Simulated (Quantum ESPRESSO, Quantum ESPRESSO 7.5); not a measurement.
**NaCl, rock salt type, strained in the (001) plane, stepped through biaxial strain in the plane**

Wanted: a table for NaCl, rock salt type, strained in the (001) plane against biaxial strain in the plane, and what can be fitted to it.

Program: Quantum ESPRESSO 7.5. Level of theory: plane-wave DFT, PBE, GBRV ultrasoft pseudopotentials. Results are calculated unless marked as measured.

## Step 1: Set-up

The structure is cubic, space group Fm-3m (No. 225). Conventional cell: a = 5.700 Å, b = 5.700 Å, c = 5.700 Å, α = 90.00°, β = 90.00°, γ = 90.00°. Na has 6 Cl at 2.85 Å nearest. Nearest to Cl lie 6 Na at 2.85 Å. Farther neighbours and most contacts between anions are not listed.

Set-up: The cubic cell is relaxed first; each member is held at its strain in the plane while the axis along [001] relaxes. pwcond (ikind = 0) gives the complex bands along [001] at three points across. Fixed occupations.

Members -2, -1, 0, 1 and 2 took the same steps and show in the table alone.

## Step 2: Relaxing cell and ions of the reference

The bulk crystal is relaxed in cell and atoms; the members are built on its lattice constants.

ref.vc.in

```
&control
  prefix = 'ref.vc'
  outdir = './out'
  pseudo_dir = './pseudo'
  nstep = 40
  forc_conv_thr = 0.001
  calculation = 'vc-relax'
/
&system
  ibrav = 0
  nat = 4
  ntyp = 2
  ecutwfc = 50
  ecutrho = 250
  occupations = 'fixed'
/
&electrons
  conv_thr = 1e-10
  mixing_beta = 0.6
  electron_maxstep = 120
/
&ions
/
&cell
  press_conv_thr = 0.2
/
ATOMIC_SPECIES
  Na  22.9898  na_pbe_v1.5.uspp.F.UPF
  Cl  35.4500  cl_pbe_v1.4.uspp.F.UPF
CELL_PARAMETERS angstrom
  4.03050865276332 0.00000000000000 0.00000000000000
  0.00000000000000 4.03050865276332 0.00000000000000
  0.00000000000000 0.00000000000000 5.70000000000000
ATOMIC_POSITIONS crystal
  Na  0.000000000000 0.000000000000 0.000000000000
  Cl  0.500000000000 0.500000000000 0.000000000000
  Na  0.500000000000 0.500000000000 0.500000000000
  Cl  0.000000000000 0.000000000000 0.500000000000
K_POINTS automatic
  6 6 6 0 0 0
```

The run is started by

```sh
$ OMP_NUM_THREADS=1 mpirun -n 4 pw.x -nk 4 -in ref.vc.in > ref.vc.out
```

What it wrote:

```text
Program PWSCF v.7.5 starts
[citation notice left out]

     Parallel version (MPI & OpenMP), running on       4 processor cores
     Number of MPI processes:                 4
     Threads/MPI process:                     1

     MPI processes distributed on     1 nodes
[...]
Current dimensions of program PWSCF are:
     Max number of different atomic species (ntypx) = 10
     Max number of k-points (npk) =  40000
     Max angular momentum in pseudopotentials (lmaxx) =  4
     Found identity + ( -0.5000 -0.5000 -0.5000) symmetry
     This is a supercell, fractional translations are disabled
     Message from routine setup:
     using ibrav=0 with symmetry is DISCOURAGED, use correct ibrav instead

     K-points division:     npool     =       4
     Subspace diagonalization in iterative solution of the eigenvalue problem:
     a serial algorithm will be used

     G-vector sticks info
     --------------------
     sticks:   dense  smooth     PW     G-vecs:    dense   smooth      PW
     Sum        1153     933    277                41751    29925    4871

     Using Slab Decomposition

     bravais-lattice index     =            0
     lattice parameter (alat)  =       7.6166  a.u.
     unit-cell volume          =     624.8722 (a.u.)^3
     number of atoms/cell      =            4
     number of atomic types    =            2
     number of electrons       =        32.00
     number of Kohn-Sham states=           16
     kinetic-energy cutoff     =      50.0000  Ry
     charge density cutoff     =     250.0000  Ry
     scf convergence threshold =      1.0E-10
     mixing beta               =       0.6000
     number of iterations used =            8  plain     mixing
     energy convergence thresh.=      1.0E-04
     force convergence thresh. =      1.0E-03
     press convergence thresh. =      2.0E-01
     Exchange-correlation=  SLA  PW   PBX  PBC
                           (   1   4   3   4   0   0   0)
     nstep                     =           40

     celldm(1)=   7.616557  celldm(2)=   0.000000  celldm(3)=   0.000000
     celldm(4)=   0.000000  celldm(5)=   0.000000  celldm(6)=   0.000000

     crystal axes: (cart. coord. in units of alat)
               a(1) = (   1.000000   0.000000   0.000000 )
               a(2) = (   0.000000   1.000000   0.000000 )
               a(3) = (   0.000000   0.000000   1.414214 )

     reciprocal axes: (cart. coord. in units 2 pi/alat)
               b(1) = (  1.000000  0.000000  0.000000 )
               b(2) = (  0.000000  1.000000  0.000000 )
               b(3) = (  0.000000  0.000000  0.707107 )

     PseudoPot. # 1 for Na read from file:
     ./pseudo/na_pbe_v1.5.uspp.F.UPF
     Pseudo is Ultrasoft, Zval =  9.0
     Generated by new atomic code, or converted to UPF format
     Using radial grid of  819 points,  5 beta functions with:
                l(1) =   0
                l(2) =   0
                l(3) =   1
                l(4) =   1
                l(5) =   2
     Q(r) pseudized with  8 coefficients,  rinner =    1.250   1.250   1.250
                                                       1.250   1.250

     PseudoPot. # 2 for Cl read from file:
     ./pseudo/cl_pbe_v1.4.uspp.F.UPF
     Pseudo is Ultrasoft + core correction, Zval =  7.0
     Generated by new atomic code, or converted to UPF format
     Using radial grid of  909 points,  6 beta functions with:
                l(1) =   0
                l(2) =   0
                l(3) =   1
                l(4) =   1
                l(5) =   2
                l(6) =   2
     Q(r) pseudized with  8 coefficients,  rinner =    1.300   1.300   1.300
                                                       1.300   1.300

     atomic species   valence    mass     pseudopotential
     Na                9.00    22.98980     Na( 1.00)
     Cl                7.00    35.45000     Cl( 1.00)

     16 Sym. Ops., with inversion, found

   Cartesian axes

     site n.     atom                  positions (alat units)
         1        Na     tau(   1) = (   0.0000000   0.0000000   0.0000000  )
         2        Cl     tau(   2) = (   0.5000000   0.5000000   0.0000000  )
         3        Na     tau(   3) = (   0.5000000   0.5000000   0.7071068  )
         4        Cl     tau(   4) = (   0.0000000   0.0000000   0.7071068  )

     number of k points=    40
                       cart. coord. in units 2pi/alat
        k(    1) = (   0.0000000   0.0000000   0.0000000), wk =   0.0092593
        k(    2) = (   0.0000000   0.0000000   0.1178511), wk =   0.0185185
        k(    3) = (   0.0000000   0.0000000   0.2357023), wk =   0.0185185
        k(    4) = (   0.0000000   0.0000000  -0.3535534), wk =   0.0092593
        k(    5) = (   0.0000000   0.1666667   0.0000000), wk =   0.0370370
        k(    6) = (   0.0000000   0.1666667   0.1178511), wk =   0.0740741
        k(    7) = (   0.0000000   0.1666667   0.2357023), wk =   0.0740741
        k(    8) = (   0.0000000   0.1666667  -0.3535534), wk =   0.0370370
        k(    9) = (   0.0000000   0.3333333   0.0000000), wk =   0.0370370
        k(   10) = (   0.0000000   0.3333333   0.1178511), wk =   0.0740741
[...]
k(   40) = (  -0.5000000  -0.5000000  -0.3535534), wk =   0.0092593

     Dense  grid:    41751 G-vectors     FFT dimensions: (  40,  40,  60)

     Smooth grid:    29925 G-vectors     FFT dimensions: (  36,  36,  50)

     Estimated max dynamical RAM per process >      76.01 MB

     Estimated total dynamical RAM >     273.47 MB

     Initial potential from superposition of free atoms

     starting charge      31.9874, renormalised to      32.0000

     negative rho (up, down):  2.999E-02 0.000E+00
     Starting wfcs are   18 randomized atomic wfcs

     total cpu time spent up to now is        1.9 secs

     per-process dynamical memory:    44.6 Mb

     Self-consistent Calculation

     iteration #  1     ecut=    50.00 Ry     beta= 0.60
     Davidson diagonalization with overlap
     ethr =  1.00E-02,  avg # of iterations =  1.0

     Threshold (ethr) on eigenvalues was too large:
     Diagonalizing with lowered threshold

     Davidson diagonalization with overlap
     ethr =  3.88E-04,  avg # of iterations =  1.8

     negative rho (up, down):  3.080E-02 0.000E+00

     total cpu time spent up to now is        3.1 secs

     total energy              =    -257.77546465 Ry
     estimated scf accuracy    <       0.11064272 Ry

     iteration #  2     ecut=    50.00 Ry     beta= 0.60
[...]
negative rho (up, down):  2.986E-02 0.000E+00

[...]
total energy              =    -257.80623894 Ry
[...]
number of atomic types    =            2
     number of electrons       =        32.00
     number of Kohn-Sham states=           16
     kinetic-energy cutoff     =      50.0000  Ry
     charge density cutoff     =     250.0000  Ry
     scf convergence threshold =      1.0E-10
     mixing beta               =       0.6000
     number of iterations used =            8  plain     mixing
     press convergence thresh. =      2.0E-01
     Exchange-correlation=  SLA  PW   PBX  PBC
                           (   1   4   3   4   0   0   0)

     celldm(1)=   7.616557  celldm(2)=   0.000000  celldm(3)=   0.000000
     celldm(4)=   0.000000  celldm(5)=   0.000000  celldm(6)=   0.000000

     crystal axes: (cart. coord. in units of alat)
               a(1) = (   1.000037   0.000000   0.000000 )
               a(2) = (   0.000000   1.000037   0.000000 )
               a(3) = (   0.000000   0.000000   1.414267 )

     reciprocal axes: (cart. coord. in units 2 pi/alat)
               b(1) = (  0.999963  0.000000  0.000000 )
               b(2) = (  0.000000  0.999963  0.000000 )
               b(3) = (  0.000000  0.000000  0.707080 )

     PseudoPot. # 1 for Na read from file:
     ./pseudo/na_pbe_v1.5.uspp.F.UPF
     Pseudo is Ultrasoft, Zval =  9.0
     Generated by new atomic code, or converted to UPF format
     Using radial grid of  819 points,  5 beta functions with:
                l(1) =   0
                l(2) =   0
                l(3) =   1
                l(4) =   1
                l(5) =   2
     Q(r) pseudized with  8 coefficients,  rinner =    1.250   1.250   1.250
                                                       1.250   1.250

     PseudoPot. # 2 for Cl read from file:
     ./pseudo/cl_pbe_v1.4.uspp.F.UPF
     Pseudo is Ultrasoft + core correction, Zval =  7.0
     Generated by new atomic code, or converted to UPF format
     Using radial grid of  909 points,  6 beta functions with:
                l(1) =   0
                l(2) =   0
                l(3) =   1
                l(4) =   1
                l(5) =   2
                l(6) =   2
     Q(r) pseudized with  8 coefficients,  rinner =    1.300   1.300   1.300
                                                       1.300   1.300

     atomic species   valence    mass     pseudopotential
     Na                9.00    22.98980     Na( 1.00)
     Cl                7.00    35.45000     Cl( 1.00)

     16 Sym. Ops., with inversion, found

   Cartesian axes

     site n.     atom                  positions (alat units)
         1        Na     tau(   1) = (   0.0000000   0.0000000   0.0000000  )
         2        Cl     tau(   2) = (   0.5000187   0.5000187   0.0000000  )
         3        Na     tau(   3) = (   0.5000187   0.5000187   0.7071337  )
         4        Cl     tau(   4) = (   0.0000000   0.0000000   0.7071337  )

     number of k points=    40
                       cart. coord. in units 2pi/alat
        k(    1) = (   0.0000000   0.0000000   0.0000000), wk =   0.0092593
        k(    2) = (   0.0000000   0.0000000   0.1178466), wk =   0.0185185
        k(    3) = (   0.0000000   0.0000000   0.2356933), wk =   0.0185185
        k(    4) = (   0.0000000   0.0000000  -0.3535399), wk =   0.0092593
        k(    5) = (   0.0000000   0.1666604   0.0000000), wk =   0.0370370
        k(    6) = (   0.0000000   0.1666604   0.1178466), wk =   0.0740741
        k(    7) = (   0.0000000   0.1666604   0.2356933), wk =   0.0740741
        k(    8) = (   0.0000000   0.1666604  -0.3535399), wk =   0.0370370
        k(    9) = (   0.0000000   0.3333209   0.0000000), wk =   0.0370370
        k(   10) = (   0.0000000   0.3333209   0.1178466), wk =   0.0740741
[...]
k(   40) = (  -0.4999813  -0.4999813  -0.3535399), wk =   0.0092593

     Dense  grid:    41751 G-vectors     FFT dimensions: (  40,  40,  60)

     Smooth grid:    29925 G-vectors     FFT dimensions: (  36,  36,  50)

     Estimated max dynamical RAM per process >      76.65 MB

     Estimated total dynamical RAM >     276.02 MB

     Initial potential from superposition of free atoms

     starting charge      31.9874, renormalised to      32.0000

     negative rho (up, down):  3.000E-02 0.000E+00
     Starting wfcs are   18 randomized atomic wfcs

     total cpu time spent up to now is       15.7 secs

     per-process dynamical memory:    71.8 Mb

     Self-consistent Calculation

     iteration #  1     ecut=    50.00 Ry     beta= 0.60
     Davidson diagonalization with overlap
     ethr =  1.00E-06,  avg # of iterations =  7.0

     negative rho (up, down):  3.059E-02 0.000E+00

     total cpu time spent up to now is       17.0 secs

     total energy              =    -257.78143370 Ry
     estimated scf accuracy    <       0.10261359 Ry

[...]
iteration # 10     ecut=    50.00 Ry     beta= 0.60
[...]
negative rho (up, down):  2.917E-02 0.000E+00

[...]
End of self-consistent calculation

          k = 0.0000 0.0000 0.0000 (  3705 PWs)   bands (ev):

   -48.2148 -48.2139 -20.1455 -20.1352 -20.1352 -20.1281 -20.1281 -20.1281
   -11.8265 -11.4773  -0.8136   0.1978   0.1978   0.7638   0.7638   0.7638

          k = 0.0000 0.0000 0.1178 (  3736 PWs)   bands (ev):

   -48.2147 -48.2140 -20.1448 -20.1347 -20.1347 -20.1298 -20.1286 -20.1286
   -11.8009 -11.4982  -0.7544   0.2318   0.2318   0.5829   0.7213   0.7213

          k = 0.0000 0.0000 0.2357 (  3740 PWs)   bands (ev):

   -48.2146 -48.2141 -20.1426 -20.1339 -20.1334 -20.1334 -20.1299 -20.1299
   -11.7325 -11.5574  -0.5682   0.1754   0.3271   0.3271   0.6090   0.6090

          k = 0.0000 0.0000-0.3535 (  3752 PWs)   bands (ev):

   -48.2143 -48.2143 -20.1387 -20.1387 -20.1316 -20.1316 -20.1316 -20.1316
   -11.6426 -11.6426  -0.2473  -0.2473   0.4639   0.4639   0.4639   0.4639

          k = 0.0000 0.1667 0.0000 (  3725 PWs)   bands (ev):

   -48.2147 -48.2139 -20.1441 -20.1381 -20.1343 -20.1321 -20.1291 -20.1282
   -11.7766 -11.4716  -0.7023  -0.0622   0.2430   0.3825   0.6755   0.7354

          k = 0.0000 0.1667 0.1178 (  3739 PWs)   bands (ev):

   -48.2146 -48.2140 -20.1447 -20.1367 -20.1344 -20.1339 -20.1286 -20.1286
   -11.7536 -11.4892  -0.6977   0.0211   0.1928   0.2730   0.6991   0.6991

[...]
highest occupied level (ev):     0.7638

!    total energy              =    -257.80796576 Ry
     estimated scf accuracy    <          7.4E-11 Ry

     The total energy is the sum of the following terms:
     one-electron contribution =    -165.62579303 Ry
     hartree contribution      =      91.76150908 Ry
     xc contribution           =     -47.78530215 Ry
     ewald contribution        =    -136.15837965 Ry

     convergence has been achieved in  10 iterations

     negative rho (up, down):  2.917E-02 0.000E+00

     Forces acting on atoms (cartesian axes, Ry/au):

     atom    1 type  1   force =     0.00000000    0.00000000    0.00000000
     atom    2 type  2   force =     0.00000000    0.00000000    0.00000000
     atom    3 type  1   force =     0.00000000    0.00000000    0.00000000
     atom    4 type  2   force =     0.00000000    0.00000000    0.00000000

     Total force =     0.000000     Total SCF correction =     0.000000

     Computing stress (Cartesian axis) and pressure

     negative rho (up, down):  2.917E-02 0.000E+00
          total   stress  (Ry/bohr**3)                   (kbar)     P=        0.20
   0.00000138   0.00000000   0.00000000            0.20        0.00        0.00
   0.00000000   0.00000138   0.00000000            0.00        0.20        0.00
   0.00000000   0.00000000   0.00000141            0.00        0.00        0.21

[...]
=------------------------------------------------------------------------------=
   JOB DONE.
=------------------------------------------------------------------------------=
```

It took 25 s on 4 MPI ranks of Intel Xeon Platinum 8375C at 2.90GHz (Ice Lake), shared host; peak memory 0.48 GiB.

Little changed from the start: no atom moved by 0.005 Å and no cell edge by 0.1 %.

 The last row is no step: it is a fresh SCF in the final cell with a new plane-wave basis, +0 meV from the row before.

Numbers from this step:

* free energy: -3507.6561 eV
* valence top, on the run's zero: 0.7638 eV

(Part 1 of 6 ends here.)

[Logs are printed without paths, hosts, clocks, repeated set-up lines and the standing remarks that a program may print on its own settings, such as how far it seeks lower states.]

[Hosts, paths, dates, database ids (printed as entryN), source tags and the programs' standing remarks are cut or masked in the printed files.]

[Maps of the electrostatic potential energy from the unnamed code leave out the sawtooth potential of an applied field or a dipole correction, so their vacuum need not be flat; planar profiles and work functions include it.]
